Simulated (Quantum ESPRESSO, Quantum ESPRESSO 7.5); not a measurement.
## 2H-VS2, 1 layer: solver and mixing choices

Aim: which eigensolver and mixing brings 2H-VS2, 1 layer to self-consistency fastest, and whether the result stays the same.

Method: plane-wave DFT, PBE, GBRV ultrasoft pseudopotentials, in Quantum ESPRESSO 7.5.

## Step 1: Set-up

The cell holds 3 atoms: 2 S and 1 V. Cell: a = 3.170 Å, b = 3.170 Å, c = 20.248 Å, α = 90.0°, β = 90.0°, γ = 120.0°. It derives from VS2. Vacuum lies along c.

## Step 2: SCF with pw.x: david, local-TF mixing, beta 0.4, history 8

The first run is the reference of the series.

File c0.in:

```
&control
  prefix = 'c0'
  outdir = './out'
  pseudo_dir = './pseudo'
  calculation = 'scf'
  tprnfor = .true.
/
&system
  ibrav = 0
  nat = 3
  ntyp = 2
  ecutwfc = 40
  ecutrho = 200
  occupations = 'smearing'
  smearing = 'fd'
  degauss = 0.004
  assume_isolated = 'esm'
  esm_bc = 'bc1'
  nspin = 2
  starting_magnetization(2) = 0.17
/
&electrons
  conv_thr = 1e-07
  mixing_beta = 0.4
  electron_maxstep = 80
  mixing_mode = 'local-TF'
  diagonalization = 'david'
  mixing_ndim = 8
/
ATOMIC_SPECIES
  S   32.0600  s_pbe_v1.4.uspp.F.UPF
  V   50.9415  v_pbe_v1.4.uspp.F.UPF
CELL_PARAMETERS angstrom
  3.17000000000000 0.00000000000000 0.00000000000000
  -1.58500000000000 2.74530052999667 0.00000000000000
  0.00000000000000 0.00000000000000 20.24849236826357
ATOMIC_POSITIONS crystal
  S   0.333333333333 0.666666666667 -0.080215660237
  V   0.000000000000 0.000000000000 0.000000000000
  S   0.333333333333 0.666666666667 0.080215660237
K_POINTS automatic
  12 12 1 0 0 0
```

On the command line:

```
> OMP_NUM_THREADS=1 mpirun -n 4 pw.x -nk 4 -in c0.in > c0.out
```

What it wrote:

```text
Program PWSCF v.7.5 starts
[citation notice left out]

     Parallel version (MPI & OpenMP), running on       4 processor cores
     Number of MPI processes:                 4
     Threads/MPI process:                     1

     MPI processes distributed on     1 nodes
[...]
Current dimensions of program PWSCF are:
     Max number of different atomic species (ntypx) = 10
     Max number of k-points (npk) =  40000
     Max angular momentum in pseudopotentials (lmaxx) =  4
     Message from routine setup:
     using ibrav=0 with symmetry is DISCOURAGED, use correct ibrav instead

     K-points division:     npool     =       4
     Subspace diagonalization in iterative solution of the eigenvalue problem:
     a serial algorithm will be used

     G-vector sticks info
     --------------------
     sticks:   dense  smooth     PW     G-vecs:    dense   smooth      PW
     Sum         499     397    121                56891    40511    7009

     Using Slab Decomposition

     bravais-lattice index     =            0
     lattice parameter (alat)  =       5.9904  a.u.
     unit-cell volume          =    1189.1550 (a.u.)^3
     number of atoms/cell      =            3
     number of atomic types    =            2
     number of electrons       =        25.00
     number of Kohn-Sham states=           17
     kinetic-energy cutoff     =      40.0000  Ry
     charge density cutoff     =     200.0000  Ry
     scf convergence threshold =      1.0E-07
     mixing beta               =       0.4000
     number of iterations used =            8  local-TF  mixing
     Exchange-correlation=  SLA  PW   PBX  PBC
                           (   1   4   3   4   0   0   0)

     Effective Screening Medium Method
     =================================
     Boundary Conditions: Vacuum-Slab-Vacuum
     total charge in unit cell        =   0.0000
     grid points for fit at edges     =        4

     celldm(1)=   5.990432  celldm(2)=   0.000000  celldm(3)=   0.000000
     celldm(4)=   0.000000  celldm(5)=   0.000000  celldm(6)=   0.000000

     crystal axes: (cart. coord. in units of alat)
               a(1) = (   1.000000   0.000000   0.000000 )
               a(2) = (  -0.500000   0.866025   0.000000 )
               a(3) = (   0.000000   0.000000   6.387537 )

     reciprocal axes: (cart. coord. in units 2 pi/alat)
               b(1) = (  1.000000  0.577350 -0.000000 )
               b(2) = (  0.000000  1.154701  0.000000 )
               b(3) = (  0.000000 -0.000000  0.156555 )

     PseudoPot. # 1 for S  read from file:
     ./pseudo/s_pbe_v1.4.uspp.F.UPF
     Pseudo is Ultrasoft + core correction, Zval =  6.0
     Generated by new atomic code, or converted to UPF format
     Using radial grid of  907 points,  6 beta functions with:
                l(1) =   0
                l(2) =   0
                l(3) =   1
                l(4) =   1
                l(5) =   2
                l(6) =   2
     Q(r) pseudized with  8 coefficients,  rinner =    1.300   1.300   1.300
                                                       1.300   1.300

     PseudoPot. # 2 for V  read from file:
     ./pseudo/v_pbe_v1.4.uspp.F.UPF
     Pseudo is Ultrasoft + core correction, Zval = 13.0
     Generated by new atomic code, or converted to UPF format
     Using radial grid of  853 points,  6 beta functions with:
                l(1) =   0
                l(2) =   0
                l(3) =   1
                l(4) =   1
                l(5) =   2
                l(6) =   2
     Q(r) pseudized with  8 coefficients,  rinner =    1.100   1.100   1.100
                                                       1.100   1.100

     atomic species   valence    mass     pseudopotential
     S                 6.00    32.06000     S ( 1.00)
     V                13.00    50.94150     V ( 1.00)

     Starting magnetic structure
     atomic species   magnetization
     S               0.000
     V               0.170

     12 Sym. Ops. (no inversion) found

   Cartesian axes

     site n.     atom                  positions (alat units)
         1        S      tau(   1) = (  -0.0000000   0.5773503  -0.5123805  )
         2        V      tau(   2) = (   0.0000000   0.0000000   0.0000000  )
         3        S      tau(   3) = (  -0.0000000   0.5773503   0.5123805  )

     number of k points=    19  Fermi-Dirac smearing, width (Ry)=  0.0040
                       cart. coord. in units 2pi/alat
        k(    1) = (   0.0000000   0.0000000   0.0000000), wk =   0.0069444
        k(    2) = (   0.0000000   0.0962250   0.0000000), wk =   0.0416667
        k(    3) = (   0.0000000   0.1924501   0.0000000), wk =   0.0416667
        k(    4) = (   0.0000000   0.2886751   0.0000000), wk =   0.0416667
        k(    5) = (   0.0000000   0.3849002   0.0000000), wk =   0.0416667
        k(    6) = (   0.0000000   0.4811252   0.0000000), wk =   0.0416667
        k(    7) = (   0.0000000  -0.5773503   0.0000000), wk =   0.0208333
        k(    8) = (   0.0833333   0.1443376   0.0000000), wk =   0.0416667
        k(    9) = (   0.0833333   0.2405626   0.0000000), wk =   0.0833333
        k(   10) = (   0.0833333   0.3367877   0.0000000), wk =   0.0833333
[...]
k(   19) = (   0.3333333   0.5773503   0.0000000), wk =   0.0138889

     Dense  grid:    56891 G-vectors     FFT dimensions: (  27,  27, 180)

     Smooth grid:    40511 G-vectors     FFT dimensions: (  25,  25, 160)

     Estimated max dynamical RAM per process >     119.91 MB

     Estimated total dynamical RAM >     396.32 MB
     Generating pointlists ...
     new r_m :   0.3184 (alat units)  1.9075 (a.u.) for type    1
     new r_m :   0.3184 (alat units)  1.9075 (a.u.) for type    2

     Initial potential from superposition of free atoms

     starting charge      24.9987, renormalised to      25.0000

     negative rho (up, down):  1.214E-03 8.635E-04
     Starting wfcs are   18 randomized atomic wfcs

     total cpu time spent up to now is        1.2 secs

     per-process dynamical memory:    60.8 Mb

     Self-consistent Calculation

     iteration #  1     ecut=    40.00 Ry     beta= 0.40
     Davidson diagonalization with overlap
     ethr =  1.00E-02,  avg # of iterations =  1.9

     Threshold (ethr) on eigenvalues was too large:
     Diagonalizing with lowered threshold

     Davidson diagonalization with overlap
     ethr =  5.07E-04,  avg # of iterations =  7.4

     negative rho (up, down):  9.856E-04 1.227E-03

     total cpu time spent up to now is        5.1 secs

[...]
iteration #  6     ecut=    40.00 Ry     beta= 0.40
[...]
negative rho (up, down):  7.087E-04 1.684E-03

[...]
total energy              =    -193.44772235 Ry
     estimated scf accuracy    <       0.00215656 Ry

     total magnetization       =     0.98 Bohr mag/cell
     absolute magnetization    =     1.32 Bohr mag/cell

     iteration #  7     ecut=    40.00 Ry     beta= 0.40
[...]
negative rho (up, down):  7.502E-04 1.661E-03

[...]
total energy              =    -193.44778388 Ry
     estimated scf accuracy    <       0.00135581 Ry

     total magnetization       =     0.98 Bohr mag/cell
     absolute magnetization    =     1.31 Bohr mag/cell

     iteration #  8     ecut=    40.00 Ry     beta= 0.40
[...]
negative rho (up, down):  7.663E-04 1.641E-03

[...]
total energy              =    -193.44779292 Ry
     estimated scf accuracy    <       0.00079568 Ry

     total magnetization       =     0.98 Bohr mag/cell
     absolute magnetization    =     1.29 Bohr mag/cell

     iteration #  9     ecut=    40.00 Ry     beta= 0.40
[...]
negative rho (up, down):  7.512E-04 1.803E-03

[...]
total energy              =    -193.44789435 Ry
     estimated scf accuracy    <       0.00051767 Ry

     total magnetization       =     0.98 Bohr mag/cell
     absolute magnetization    =     1.29 Bohr mag/cell

     iteration # 10     ecut=    40.00 Ry     beta= 0.40
[...]
negative rho (up, down):  1.292E-03 2.377E-03

[...]
total energy              =    -193.44781534 Ry
     estimated scf accuracy    <       0.00087438 Ry

     total magnetization       =     0.98 Bohr mag/cell
     absolute magnetization    =     1.31 Bohr mag/cell

     iteration # 11     ecut=    40.00 Ry     beta= 0.40
[...]
negative rho (up, down):  1.597E-03 2.572E-03

[...]
total energy              =    -193.44735180 Ry
     estimated scf accuracy    <       0.00018938 Ry

     total magnetization       =     0.98 Bohr mag/cell
     absolute magnetization    =     1.31 Bohr mag/cell

     iteration # 12     ecut=    40.00 Ry     beta= 0.40
[...]
negative rho (up, down):  1.456E-03 2.439E-03

[...]
total energy              =    -193.44736138 Ry
     estimated scf accuracy    <       0.00018325 Ry

     total magnetization       =     0.98 Bohr mag/cell
     absolute magnetization    =     1.31 Bohr mag/cell

     iteration # 13     ecut=    40.00 Ry     beta= 0.40
[...]
negative rho (up, down):  8.255E-04 1.843E-03

[...]
total energy              =    -193.44701258 Ry
     estimated scf accuracy    <       0.00009930 Ry

     total magnetization       =     0.98 Bohr mag/cell
     absolute magnetization    =     1.31 Bohr mag/cell

     iteration # 14     ecut=    40.00 Ry     beta= 0.40
[...]
negative rho (up, down):  7.984E-04 1.820E-03

[...]
total energy              =    -193.44699382 Ry
     estimated scf accuracy    <       0.00000424 Ry

     total magnetization       =     0.98 Bohr mag/cell
     absolute magnetization    =     1.30 Bohr mag/cell

     iteration # 15     ecut=    40.00 Ry     beta= 0.40
[...]
negative rho (up, down):  8.160E-04 1.835E-03

[...]
total energy              =    -193.44699522 Ry
     estimated scf accuracy    <       0.00002020 Ry

     total magnetization       =     0.98 Bohr mag/cell
     absolute magnetization    =     1.30 Bohr mag/cell

     iteration # 16     ecut=    40.00 Ry     beta= 0.40
[...]
negative rho (up, down):  7.972E-04 1.823E-03

[...]
total energy              =    -193.44697930 Ry
     estimated scf accuracy    <       0.00000209 Ry

     total magnetization       =     0.98 Bohr mag/cell
     absolute magnetization    =     1.30 Bohr mag/cell

     iteration # 17     ecut=    40.00 Ry     beta= 0.40
[...]
negative rho (up, down):  7.953E-04 1.821E-03

[...]
total energy              =    -193.44696227 Ry
     estimated scf accuracy    <       0.00000076 Ry

     total magnetization       =     0.98 Bohr mag/cell
     absolute magnetization    =     1.30 Bohr mag/cell

     iteration # 18     ecut=    40.00 Ry     beta= 0.40
[...]
negative rho (up, down):  7.970E-04 1.823E-03

     Magnetic moment per site  (integrated on atomic sphere of radius R)
     atom   1 (R=0.318)  charge=  4.1556  magn= -0.0616
     atom   2 (R=0.318)  charge= 10.8033  magn=  0.8991
     atom   3 (R=0.318)  charge=  4.1556  magn= -0.0616

[...]
End of self-consistent calculation

 ------ SPIN UP ------------

          k = 0.0000 0.0000 0.0000 (  5009 PWs)   bands (ev):

   -70.7959 -44.5888 -44.5888 -44.5452 -19.5954 -18.6776 -10.9942  -7.7738
    -7.4920  -7.4920  -6.5985  -6.5985  -6.1778  -3.4994  -3.4991  -3.4925
    -3.4925

          k = 0.0000 0.0962 0.0000 (  5027 PWs)   bands (ev):

   -70.7949 -44.5979 -44.5910 -44.5436 -19.4999 -18.6075 -10.8863  -7.8567
    -7.7214  -7.4290  -6.7245  -6.6578  -6.1980  -3.8159  -3.7234  -3.6221
    -3.4191

          k = 0.0000 0.1925 0.0000 (  5043 PWs)   bands (ev):

   -70.7922 -44.6227 -44.5969 -44.5392 -19.2244 -18.4055 -10.5842  -8.3517
    -8.1210  -7.2538  -7.0306  -6.9351  -6.3056  -4.3432  -3.9943  -3.9242
    -3.2595

          k = 0.0000 0.2887 0.0000 (  5064 PWs)   bands (ev):

   -70.7885 -44.6564 -44.6049 -44.5332 -18.8058 -18.1001 -10.1747  -9.2157
    -8.6807  -7.3864  -7.3074  -7.0078  -6.5376  -4.6166  -4.2724  -3.8929
    -3.1084

          k = 0.0000 0.3849 0.0000 (  5070 PWs)   bands (ev):

   -70.7848 -44.6899 -44.6129 -44.5272 -18.3184 -17.7492 -10.2868  -9.6070
    -9.4675  -7.6942  -7.5034  -6.7575  -6.7254  -4.6329  -4.5580  -3.5533
    -3.0083

          k = 0.0000 0.4811 0.0000 (  5074 PWs)   bands (ev):

   -70.7821 -44.7143 -44.6188 -44.5229 -17.8955 -17.4517 -10.9807 -10.1234
    -9.3736  -7.8975  -7.5732  -6.7137  -6.5771  -4.7266  -4.5619  -3.2162
    -2.9576

[...]
the Fermi energy is    -5.9026 ev

!    total energy              =    -193.44696776 Ry
     estimated scf accuracy    <       0.00000008 Ry
     smearing contrib. (-TS)   =      -0.00029552 Ry
     internal energy E=F+TS    =    -193.44667224 Ry

     The total energy is F=E-TS. E is the sum of the following terms:
     one-electron contribution =     605.91786203 Ry
     hartree contribution      =    -306.98723272 Ry
     xc contribution           =     -36.37643072 Ry
     ewald contribution        =    -456.00087082 Ry

     total magnetization       =     0.98 Bohr mag/cell
     absolute magnetization    =     1.30 Bohr mag/cell

     convergence has been achieved in  18 iterations

     negative rho (up, down):  7.970E-04 1.823E-03

     Forces acting on atoms (cartesian axes, Ry/au):

     atom    1 type  1   force =     0.00000000    0.00000000    0.07121463
     atom    2 type  2   force =     0.00000000    0.00000000    0.00000000
     atom    3 type  1   force =    -0.00000000   -0.00000000   -0.07121463

     Total force =     0.100713     Total SCF correction =     0.000959

[...]
=------------------------------------------------------------------------------=
   JOB DONE.
=------------------------------------------------------------------------------=
[...]
```

Elapsed: 44 s, on 4 MPI ranks of Arm Neoverse V1, shared host; peak memory 0.53 GiB; 2.9 min of CPU time.

Read from the output:

```
free energy                                                    : -2631.9801 eV
energy at zero smearing                                        : -2631.9781 eV
Fermi energy                                                   : -5.903 eV
magnetization                                                  : 0.98 μB
absolute magnetization                                         : 1.3 μB
site moments                                                   : -0.0616, 0.8991, -0.0616 μB
vacuum line at the lower end of the cell, over the Fermi level : 5.903 eV
vacuum line at the upper end of the cell, over the Fermi level : 5.903 eV
```

Electrostatic potential energy of an electron; zero at the Fermi level. The potential energy, planar mean by z:

z (Å), potential energy, planar mean (eV) and a bar from the least value:
```
      -10        5.9 ##############################
       -9        5.9 ##############################
       -8        5.9 ##############################
       -7        5.9 ##############################
       -6        5.9 ##############################
       -5        5.9 ##############################
       -4        5.9 ##############################
       -3        5.2 #############################
       -2       -7.2 ############
       -1       -4.1 ################
        0      -15.4 
        1       -4.1 ################
        2       -7.2 ############
        3        5.2 #############################
        4        5.9 ##############################
        5        5.9 ##############################
        6        5.9 ##############################
        7        5.9 ##############################
        8        5.9 ##############################
        9        5.9 ##############################
       10        5.9 ##############################
```

The program's own clock; routines nest. Time by routine:

| routine | wall time (s) | calls |
| --- | --- | --- |
| PWSCF | 43.29 | 1 |
| electrons | 41.64 | 1 |
| c_bands | 26.48 | 19 |
| cegterg | 22.98 | 190 |
| h_psi | 17.55 | 1044 |
| fftw | 15.06 | 22996 |
| vloc_psi | 14.58 | 1044 |
| sum_band | 6.66 | 19 |
| mix_rho | 4.17 | 19 |
| ffts | 2.34 | 1949 |
| newd | 2.27 | 19 |
| v_of_rho | 2.09 | 19 |
| calbec | 1.93 | 1274 |
| add_vuspsi | 1.47 | 1044 |

The vacuum levels are read from the outermost 0.7 Å of the cell on either side.

The run needed 18 iterations to bring the estimated error under 1e-07 Ry; the largest force on any atom, held or free, is 1.83 eV/Å, so this geometry is far from relaxed and its levels are not those of the real material. The cell keeps a moment of 1.0 μB.

Inside the slab this potential holds the local part of the pseudopotentials, which can be repulsive at the nuclei; only its value in the vacuum has a meaning of its own.

[end of part 1 of 5]

[Logs are printed without paths, hosts, clocks, repeated set-up lines and the standing remarks that a program may print on its own settings, such as how far it seeks lower states.]

[Hosts, paths, dates, database ids (printed as entryN), source tags and the programs' standing remarks are cut or masked in the printed files.]

[Maps of the electrostatic potential energy from the unnamed code leave out the sawtooth potential of an applied field or a dipole correction, so their vacuum need not be flat; planar profiles and work functions include it.]
